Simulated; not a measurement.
# H-type WSSe bilayer (3R stacking) in a perpendicular field

Aim: how the H-type WSSe bilayer (3R stacking) screens a field along its normal, and what the field does to its bands. A positive field points along +c.

Main program and level: unnamed code; plane-wave DFT, PBE-D3(BJ), built-in PAW.

## 1. The structure

The cell holds 6 atoms: 2 Se, 2 W and 2 S. Cell: a = 3.250 Å, b = 3.250 Å, c = 51.560 Å, α = 90.0°, β = 90.0°, γ = 120.0°. Regions: layer 1: 2H-WSSe, 3 atoms (1 Se, 1 W and 1 S); layer 2: 2H-WSSe, 3 atoms (1 Se, 1 W and 1 S). Vacuum lies along c.

## 2. Relaxation

The starting cell is a guess, so the in-plane lattice and the atoms are relaxed first, with the slab cut off from its images along the normal.

Input file input.yaml:

```yaml
crystal:
  lattice:
    - [3.25, 0.0, 0.0]
    - [-1.625, 2.8145825623, 0.0]
    - [0.0, 0.0, 51.5596256159]
  atoms:
    - { symbol: Se, position: [0.3333333333, 0.6666666667, 0.400507175] }
    - { symbol: W, position: [0.0, 0.0, 0.4375656275] }
    - { symbol: S, position: [0.3333333333, 0.6666666667, 0.4704225936] }
    - { symbol: Se, position: [0.6666666667, 0.3333333333, 0.5295774064] }
    - { symbol: W, position: [0.3333333333, 0.6666666667, 0.5666358588] }
    - { symbol: S, position: [0.6666666667, 0.3333333333, 0.599492825] }
  periodic: [true, true, false]
kpoints:
  mp_grid: { grid: [12, 12, 1] }
hamiltonian:
  xc: pbe
  dispersion: d3bj
scf:
  occupations: { method: fermi_dirac, width: 0.05 }
  convergence: { dr2_threshold: 1.0e-09 }
relax:
  f_tol: 0.004
  max_steps: 90
  cell: {}
output:
  write_potential: true
  write_density: true
  volumetric_format: npy
```

Launch:

```console
dft run input.yaml --threads 4 --pin off --max-ram 8192MiB --backend cpu --events-out ev --progress --plain --runs-dir out
```

Numbers of over 12 decimals in the logs are rounded to 6 here.

Output:

```text
Warning: relax.cell: scf.convergence.dr2_threshold = 1e-9 eV is looser than the 1.46180155347e-10 eV advised for a relaxation that steers and ends on the stress (1e-10 eV for each atom of the cell: 6, times the square of relax.cell.stress_2d_tol = 0.05 N/m over 20.3 Å (the atoms' height at the walk's start and 5 Å past either face), 2.468e-2 GPa, over a crystal's default 0.05). What an SCF threshold leaves in a stress goes as its square root, and in the free energy as the threshold itself, and one threshold admits the most on a small cell: [figures from the program's tests cut] Set scf.convergence.dr2_threshold to 1.46180155347e-10 eV or tighter. [rest of the remark cut]
Engine: dft, aarch64-unknown-linux-gnu
Pseudopotentials: kind: paw
Pseudopotential: Se, paw, valence charge 16, recommended cutoff 420 eV (normal), Se.paw
Pseudopotential: W, paw, valence charge 14, recommended cutoff 420 eV (normal), W.paw
Pseudopotential: S, paw, valence charge 6, recommended cutoff 420 eV (normal), S.paw
Functional definition: PBE
  parameter kappa = 0.804
  parameter beta = 0.066725
  exchange = pbe_x(kappa = kappa, mu = beta*pi^2/3)
  correlation = pbe_c(beta = beta)
Crystal: 6 atoms, lattice volume = 471.636 Å³
Basis set: ecut = 420 eV, 9425 PW (Γ), exchange–correlation on 48×48×720 points (8 copies of the dense FFT grid, shifted against one another)
Bands: 44, of which v1, the nominal top of the filled ones, is band 36 counted from 1 (35 counted from 0)
Symmetry: 6 space group operations
Space group: P3m1 (ITA 156), of the structure as read, at distance tolerance 7.8e-5 Å
k-points: 19 of 144 (time reversal used)
Non-local potential: Se, projectors of the file, l = 0: 2, l = 1: 2, l = 2: 3, l = 3: 1
Non-local potential: W, projectors of the file, l = 0: 3, l = 1: 2, l = 2: 2, l = 3: 1
Non-local potential: S, projectors of the file, l = 0: 2, l = 1: 2, l = 2: 2
PAW form: soft (Blöchl's): semilocal exchange-correlation on the pseudo side does not see the compensation charge
PAW one-centre angular grid: Se, 590 points (default); XC on 64 Gauss nodes
PAW one-centre angular grid: W, 590 points (default); XC on 64 Gauss nodes
PAW one-centre angular grid: S, 110 points (default); XC on 64 Gauss nodes
Initial density: superposition of atomic densities (neutral atoms: chi_scale 0, normalization atom), corrected by the library's trained network
Initial wavefunctions: pseudopotential atomic-orbital guess
Functional: x = pbe(κ = 0.804, μ = 0.219515), c = pbe(β = 0.066725)
SCF iter   1: F=—  HF=-33517.201694 eV  |F-HF|=—  |Δ(HF+E_count)|=         —  Δρ=3.15e-3  dr2=2.20e-1  ethr=1.77e-3  ⟨swp⟩=14.3  Hψ=4926  notcnv=0
preconditioner: auto → Resta (q_TF=auto, 1.995 Å⁻¹)  ε∞=2.7  [insulator: Δε(μ)=0.787 eV  Ē_g=7.772 eV  σ=0.050 eV  W_gap=1.00  n_scr=32 (ndim 8)  ℏωp=10.3 eV  f_vac=0.729  D(μ)=0.00/eV (n_scr^D=0)  ε∞_Penn≈2.7  vacuum switching on, ρ_ref=4.4e-3 e/Å³]
SCF iter   2: F=—  HF=-33517.240140 eV  |F-HF|=—  |Δ(HF+E_count)|=   3.84e-2  Δρ=3.62e-3  dr2=6.99e-1  ethr=3.05e-4  ⟨swp⟩=4.2  Hψ=1722  notcnv=0  defer=46  recentre
SCF iter   3: F=—  HF=-33517.192520 eV  |F-HF|=—  |Δ(HF+E_count)|=   4.76e-2  Δρ=1.83e-3  dr2=2.90e-2  ethr=3.05e-4  ⟨swp⟩=3.5  Hψ=1497  notcnv=0  defer=44
SCF iter   4: F=—  HF=-33517.195888 eV  |F-HF|=—  |Δ(HF+E_count)|=   3.37e-3  Δρ=7.10e-4  dr2=7.70e-3  ethr=4.02e-5  ⟨swp⟩=2.6  Hψ=1393  notcnv=0  defer=27
SCF iter   5: F=—  HF=-33517.196010 eV  |F-HF|=—  |Δ(HF+E_count)|=   1.22e-4  Δρ=2.38e-4  dr2=1.14e-3  ethr=1.07e-5  ⟨swp⟩=3.1  Hψ=1258  notcnv=0  defer=27
SCF iter   6: F=—  HF=-33517.195968 eV  |F-HF|=—  |Δ(HF+E_count)|=   4.14e-5  Δρ=1.63e-4  dr2=1.60e-4  ethr=1.58e-6  ⟨swp⟩=2.9  Hψ=1148  notcnv=0  defer=27
SCF iter   7: F=—  HF=-33517.195978 eV  |F-HF|=—  |Δ(HF+E_count)|=   1.02e-5  Δρ=8.86e-5  dr2=7.43e-5  ethr=2.23e-7  ⟨swp⟩=3.0  Hψ=1701  notcnv=0  defer=27
SCF iter   8: F=—  HF=-33517.195953 eV  |F-HF|=—  |Δ(HF+E_count)|=   2.58e-5  Δρ=4.29e-5  dr2=1.75e-5  ethr=1.03e-7  ⟨swp⟩=2.2  Hψ=1038  notcnv=0  defer=27
SCF iter   9: F=—  HF=-33517.195955 eV  |F-HF|=—  |Δ(HF+E_count)|=   2.52e-6  Δρ=2.57e-5  dr2=9.76e-6  ethr=2.43e-8  ⟨swp⟩=3.0  Hψ=1337  notcnv=0  defer=27
SCF iter  10: F=—  HF=-33517.195959 eV  |F-HF|=—  |Δ(HF+E_count)|=   3.57e-6  Δρ=6.52e-6  dr2=6.65e-7  ethr=1.36e-8  ⟨swp⟩=2.5  Hψ=1101  notcnv=0  defer=27
SCF iter  11: F=—  HF=-33517.195828 eV  |F-HF|=—  |Δ(HF+E_count)|=   1.30e-4  Δρ=2.73e-6  dr2=1.59e-7  ethr=9.24e-10  ⟨swp⟩=3.0  Hψ=1731  notcnv=0  defer=27
SCF iter  12: F=—  HF=-33517.195828 eV  |F-HF|=—  |Δ(HF+E_count)|=   5.90e-9  Δρ=1.38e-6  dr2=2.74e-8  ethr=2.21e-10  ⟨swp⟩=3.6  Hψ=1690  notcnv=0  defer=27
SCF iter  13: F=—  HF=-33517.195828 eV  |F-HF|=—  |Δ(HF+E_count)|=   2.23e-8  Δρ=6.21e-7  dr2=4.04e-9  ethr=3.80e-11  ⟨swp⟩=2.4  Hψ=1132  notcnv=0  defer=27
SCF iter  14: F=—  HF=-33517.195828 eV  |F-HF|=—  |Δ(HF+E_count)|=   9.34e-9  Δρ=2.14e-7  dr2=1.06e-9  ethr=1.39e-12  ⟨swp⟩=13.4  Hψ=6660  notcnv=0
SCF iter  15: F=-33517.195828 eV  HF=-33517.195828 eV  |F-HF|=9.02e-10  |Δ(HF+E_count)|=   2.18e-9  Δρ=1.07e-7  dr2=1.78e-10  ethr=1.39e-12  ⟨swp⟩=10.2  Hψ=5156  notcnv=0
SCF 1 converged in 15 iterations: F = -33517.195828 eV  dr2 = 1.78e-10
  greatest PAW one-centre occupation: 1.000 electrons in one spin orbital (limit 2), on the Se atom at site 3 (counted from 0), in its partial waves of l = 2
relax step   1: F+E_penalty+E_count = -33517.19582848 eV  Δ(F+E_penalty+E_count) = +0.000e0 eV  max|allowed force component| = 2.702e0 eV/Å  Δτ_max = 0.0000 Å  P = -13.257 N/m  Ω = 471.636 Å³  fix = [c, alpha, beta]  reactions: c +0.000 N/m  (15 SCF iters, accepted)
Crystal: 6 atoms, lattice volume = 465.082 Å³
Basis set: ecut = 420 eV, 9233 PW (Γ), exchange–correlation on 48×48×720 points (8 copies of the dense FFT grid, shifted against one another)
Initial density: handed on by an earlier stage of this run
Initial wavefunctions: those handed on with the density
iter 1 solved again at ethr=6.84e-4 eV; its pass at ethr=3.10e-3 eV (dr2=4.92e-1 eV) is discarded
SCF iter   1: F=—  HF=-33518.297312 eV  |F-HF|=—  |Δ(HF+E_count)|=         —  Δρ=7.49e-3  dr2=5.01e-1  ethr=6.84e-4  ⟨swp⟩=2.1  Hψ=5618  notcnv=0
preconditioner: auto → Resta (q_TF=auto, 1.999 Å⁻¹)  ε∞=2.5  [insulator: Δε(μ)=1.068 eV  Ē_g=8.452 eV  σ=0.050 eV  W_gap=1.00  n_scr=32 (ndim 8)  ℏωp=10.3 eV  f_vac=0.738  D(μ)=0.00/eV (n_scr^D=0)  ε∞_Penn≈2.5  vacuum switching on, ρ_ref=5.2e-3 e/Å³]
SCF iter   2: F=—  HF=-33518.253884 eV  |F-HF|=—  |Δ(HF+E_count)|=   4.34e-2  Δρ=4.66e-3  dr2=2.74e-1  ethr=6.84e-4  ⟨swp⟩=3.9  Hψ=1676  notcnv=0
[...]
SCF iter   8: F=—  HF=-33518.270570 eV  |F-HF|=—  |Δ(HF+E_count)|=   4.47e-5  Δρ=3.61e-5  dr2=6.66e-6  ethr=3.64e-7  ⟨swp⟩=3.4  Hψ=1469  notcnv=0  defer=27
SCF iter   9: F=—  HF=-33518.270369 eV  |F-HF|=—  |Δ(HF+E_count)|=   2.01e-4  Δρ=2.06e-5  dr2=3.54e-6  ethr=9.26e-9  ⟨swp⟩=3.8  Hψ=1951  notcnv=0  defer=30
SCF iter  10: F=—  HF=-33518.270368 eV  |F-HF|=—  |Δ(HF+E_count)|=   2.46e-7  Δρ=6.44e-6  dr2=4.09e-7  ethr=4.92e-9  ⟨swp⟩=3.3  Hψ=1455  notcnv=0  defer=30
SCF iter  11: F=—  HF=-33518.270369 eV  |F-HF|=—  |Δ(HF+E_count)|=   8.72e-8  Δρ=2.84e-6  dr2=4.02e-8  ethr=5.68e-10  ⟨swp⟩=3.2  Hψ=1461  notcnv=0  defer=30
SCF iter  12: F=—  HF=-33518.270369 eV  |F-HF|=—  |Δ(HF+E_count)|=   6.40e-8  Δρ=9.66e-7  dr2=1.82e-8  ethr=5.59e-11  ⟨swp⟩=3.3  Hψ=1544  notcnv=0  defer=30
SCF iter  13: F=—  HF=-33518.270369 eV  |F-HF|=—  |Δ(HF+E_count)|=   6.58e-9  Δρ=4.64e-7  dr2=2.93e-9  ethr=2.53e-11  ⟨swp⟩=2.7  Hψ=1234  notcnv=0  defer=32
SCF iter  14: F=-33518.270369 eV  HF=-33518.270369 eV  |F-HF|=1.89e-10  |Δ(HF+E_count)|=   1.59e-9  Δρ=1.76e-7  dr2=3.28e-10  ethr=1.39e-12  ⟨swp⟩=12.8  Hψ=6390  notcnv=0
SCF 3 converged in 14 iterations: F = -33518.270369 eV  dr2 = 3.28e-10
relax step   3: F+E_penalty+E_count = -33518.27036865 eV  Δ(F+E_penalty+E_count) = -5.882e-2 eV  max|allowed force component| = 6.748e-2 eV/Å  Δτ_max = 0.1942 Å  P = +0.106 N/m  Ω = 461.672 Å³  energy of the carried Pulay correction = +3.656e-4 eV  fix = [c, alpha, beta]  reactions: c +0.000 N/m  (14 SCF iters, accepted)
[...]
relax step   4: F+E_penalty+E_count = -33518.26930046 eV  Δ(F+E_penalty+E_count) = +1.068e-3 eV  max|allowed force component| = 4.403e-2 eV/Å  Δτ_max = 0.1123 Å  P = +0.098 N/m  Ω = 463.303 Å³  energy of the carried Pulay correction = +3.053e-4 eV  fix = [c, alpha, beta]  (15 SCF iters, rejected (line search))
[...]
relax step   5: F+E_penalty+E_count = -33518.27294449 eV  Δ(F+E_penalty+E_count) = -2.576e-3 eV  max|allowed force component| = 8.152e-3 eV/Å  Δτ_max = 0.0392 Å  P = +0.062 N/m  Ω = 462.759 Å³  energy of the carried Pulay correction = +3.253e-4 eV  fix = [c, alpha, beta]  reactions: c +0.000 N/m  (13 SCF iters, accepted)
[...]
relax step   6: F+E_penalty+E_count = -33518.27312343 eV  Δ(F+E_penalty+E_count) = -1.789e-4 eV  max|allowed force component| = 4.483e-3 eV/Å  Δτ_max = 0.0164 Å  P = -0.013 N/m  Ω = 463.027 Å³  energy of the carried Pulay correction = +3.154e-4 eV  fix = [c, alpha, beta]  reactions: c -0.000 N/m  (11 SCF iters, accepted)
[...]
relax step   7: F+E_penalty+E_count = -33518.27312960 eV  Δ(F+E_penalty+E_count) = -6.165e-6 eV  max|allowed force component| = 3.911e-3 eV/Å  Δτ_max = 0.0027 Å  P = +0.007 N/m  Ω = 463.037 Å³  energy of the carried Pulay correction = +3.151e-4 eV  fix = [c, alpha, beta]  reactions: c +0.000 N/m  (9 SCF iters, accepted)
Initial wavefunctions: pseudopotential atomic-orbital guess (no wavefunctions were taken with the density)
iter 1 solved again at ethr=1.56e-7 eV; its pass at ethr=3.10e-3 eV (dr2=1.12e-4 eV) is discarded
SCF iter   1: F=—  HF=-33518.272876 eV  |F-HF|=—  |Δ(HF+E_count)|=         —  Δρ=1.47e-5  dr2=1.45e-7  ethr=1.56e-7  ⟨swp⟩=6.8  Hψ=9636  notcnv=0
SCF iter   2: F=—  HF=-33518.272765 eV  |F-HF|=—  |Δ(HF+E_count)|=   1.11e-4  Δρ=7.59e-6  dr2=4.12e-8  ethr=2.01e-10  ⟨swp⟩=4.8  Hψ=2500  notcnv=0
SCF iter   3: F=—  HF=-33518.272765 eV  |F-HF|=—  |Δ(HF+E_count)|=   2.74e-8  Δρ=1.88e-6  dr2=4.19e-8  ethr=5.73e-11  ⟨swp⟩=3.0  Hψ=1806  notcnv=0
SCF iter   4: F=—  HF=-33518.272765 eV  |F-HF|=—  |Δ(HF+E_count)|=   4.48e-9  Δρ=7.03e-7  dr2=4.62e-9  ethr=5.73e-11  ⟨swp⟩=2.9  Hψ=1292  notcnv=0
SCF iter   5: F=—  HF=-33518.272765 eV  |F-HF|=—  |Δ(HF+E_count)|=  1.09e-10  Δρ=3.26e-7  dr2=1.22e-9  ethr=6.42e-12  ⟨swp⟩=3.4  Hψ=1380  notcnv=0
SCF iter   6: F=-33518.272765 eV  HF=-33518.272765 eV  |F-HF|=2.98e-10  |Δ(HF+E_count)|=  3.64e-11  Δρ=1.55e-7  dr2=4.88e-11  ethr=1.39e-12  ⟨swp⟩=16.3  Hψ=6599  notcnv=0
SCF 8 converged in 6 iterations: F = -33518.272765 eV  dr2 = 4.88e-11
relax step   8: F+E_penalty+E_count = -33518.27276534 eV  Δ(F+E_penalty+E_count) = +3.643e-4 eV  max|allowed force component| = 3.979e-3 eV/Å  Δτ_max = 0.0000 Å  P = +0.012 N/m  Ω = 463.037 Å³  fix = [c, alpha, beta]  reactions: c +0.000 N/m  stress off target by 1.19e-2 N/m on what of the cell is left free  SCF on the basis re-selected at this cell (its energy is not comparable with the rows above)  (6 SCF iters)
basis re-selected at this cell: Δ(F+E_penalty+E_count) = +3.643e-4 eV, ΔP = +0.005 N/m vs the last step (what re-selecting the basis moved, of the pressure what is left beyond the Pulay correction that the steps carried, after the strain that the cell walked since its last selection, with what the two solves' SCF thresholds leave and, on support functions, any second-order correction that the steps lacked; it is no m [...]
SCF converged after 6 iterations
Free energy (F): -33518.272765 eV
Harris-Foulkes:  -33518.272765 eV  (|F-HF|=2.98e-10)
Internal energy: -33518.272764 eV  (E = F + TS)
E sigma→0 (E₀):  -33518.272765 eV
Entropy (-TS):   -0.000001 eV (-0.000 meV/atom)
Fermi energy:    -4.481646 eV
--- Per-component energies (eV) ---
  E_band       = -2284.846302
  E_kinetic    = 1356.304155
  E_local      = -478550.628124  (includes V_loc(G=0)·N_el)
  E_nonlocal   = -1132.726723
  E_hartree    = 238358.541578
  E_xc         = -938.892721
  E_vxc        = -852.080363  (∫ρ·V_xc dr)
  E_paw        = -22148.537409  (= ΣΔE_a)
  E_vpaw       = 177.204058  (= ΣTr[D̂ρ^β])
  E_aug_tail   = -0.001325  (compensation charges beyond the density's cutoff)
  E_ewald      = 229539.995849
  E_disp       = -2.328045  (pairwise vdW)
  E_smearing   = -0.000001  (= −TS)
  E_closure    = -0.000000  (closes the sum)
  Σ components = -33518.272765   (vs F -33518.272765, Δ=0.00e0)
--- Forces (eV/Å), atoms counted from 1 ---
  atom   1  Se    -0.00000000     0.00000000    -0.00322498
  atom   2  W      0.00000000    -0.00000000     0.00051778
  atom   3  S      0.00000000     0.00000000     0.00293423
  atom   4  Se    -0.00000000     0.00000000    -0.00359727
  atom   5  W      0.00000000    -0.00000000    -0.00060933
  atom   6  S      0.00000000     0.00000000     0.00397849
  max |Σ_I F_I| component: 1.08e-6 eV/Å
--- 2D stress c σ (N/m, compression-positive) ---
        0.011920       0.000000      -0.000000
        0.000000       0.011920       0.000000
       -0.000000       0.000000       0.000000
  P = ½ c Tr σ = 0.0119 N/m
--- Band table (eV; the first three rows and the last of 19) ---
  k-point 0: bands = [... 32 lower, -6.3389, -6.3389, -5.6504, -4.9703, -2.7434, -2.7434, -2.4682, -2.4682, ... 4 higher]
  k-point 1: bands = [... 32 lower, -6.4942, -6.4116, -5.6464, -5.1094, -2.8995, -2.7892, -2.6961, -2.4517, ... 4 higher]
  k-point 2: bands = [... 32 lower, -6.7639, -6.5764, -5.9041, -5.4847, -3.4733, -2.9562, -2.9346, -2.5364, ... 4 higher]
  k-point 18: bands = [... 32 lower, -7.9447, -7.5328, -5.6799, -5.1231, -3.8759, -3.2998, -2.6736, -2.1251, ... 4 higher]
  the weakly bound empty levels are not read free of the cell's end (no_gap_told)
--- Relaxed structure (7 steps of the walk, 6 accepted, 1 SCFs on fresh bases) ---
  F+E_penalty+E_count = -33518.27276534 eV   max|allowed force component| = 3.979e-3 eV/Å   (the final SCF, on the basis selected at the relaxed cell)
  cell:  # Å, volume = 463.0372 Å³
    - [3.220236, 0.0, 0]
    - [-1.610118, 2.788806, 0]
    - [0, 0, 51.5596256159]
  atoms:
    - { symbol: Se, position: [0.333333, 0.666667, 0.408353] }
    - { symbol: W, position: [-1.8503717076816678e-17, -3.392348130790114e-17, 0.441680] }
    - { symbol: S, position: [0.333333, 0.666667, 0.471530] }
    - { symbol: Se, position: [0.666667, 0.333333, 0.528718] }
    - { symbol: W, position: [0.333333, 0.666667, 0.562005] }
    - { symbol: S, position: [0.666667, 0.333333, 0.591916] }
```

The job ended after 1.8 min (4 threads of Arm Neoverse V1, shared host; peak memory 1 GiB; 7 min of CPU time).

Relaxation path:

```
step  energy less that of the first step (eV)  largest force component (eV/Å)  volume (Å³)
   1                                   0.0000                          2.7017       471.64
   2                                  -1.0157                          0.9127       465.08
   3                                  -1.0745                          0.0675       461.67
   4                                  -1.0735                          0.0440       463.30
   5                                  -1.0771                          0.0082       462.76
   6                                  -1.0773                          0.0045       463.03
   7                                  -1.0773                          0.0039       463.04
  8*                                  -1.0769                          0.0040       463.04
```

Relaxation steps marked * repeat the geometry before them on a plane-wave basis chosen anew for their cell, so energy and pressure can jump there. Relaxation step 4 was tried and not accepted.

The run keeps the 6 symmetry operations that it works with, so distortions that break them were not tested.

```
cell as run  before  after  change
      a (Å)   3.250  3.220  -0.9 %
      b (Å)   3.250  3.220  -0.9 %
```

The atoms that moved most (Å, along periodic axes as changes of fractional coordinates times the final cell, across vacuum about the mean position):

```
atom     dx     dy      dz  length
 Se1  0.000  0.000   0.405   0.405
  S6  0.000  0.000  -0.391   0.391
  W5  0.000  0.000  -0.239   0.239
  W2  0.000  0.000   0.212   0.212
  S3  0.000  0.000   0.057   0.057
 Se4  0.000  0.000  -0.044   0.044
```

The relaxed structure:

```xyz
6
Lattice="3.2202 0.0000 0.0000 -1.6101 2.7888 0.0000 0.0000 0.0000 51.5596" Properties=species:S:1:pos:R:3
Se    0.0000    1.8592   21.0545
W     0.0000    0.0000   22.7728
S     0.0000    1.8592   24.3119
Se    1.6101    0.9296   27.2605
W     0.0000    1.8592   28.9768
S     1.6101    0.9296   30.5190
```

The lattice constant a goes from 3.250 to 3.220 Å.

(Part 1 of 3 ends here.)

[Logs are printed without paths, hosts, clocks, repeated set-up lines and the standing remarks that a program may print on its own settings, such as how far it seeks lower states.]

[Hosts, paths, dates, database ids (printed as entryN), source tags and the programs' standing remarks are cut or masked in the printed files.]

[Maps of the electrostatic potential energy from the program leave out the sawtooth potential of an applied field or a dipole correction, so their vacuum need not be flat; planar profiles and work functions include it.]
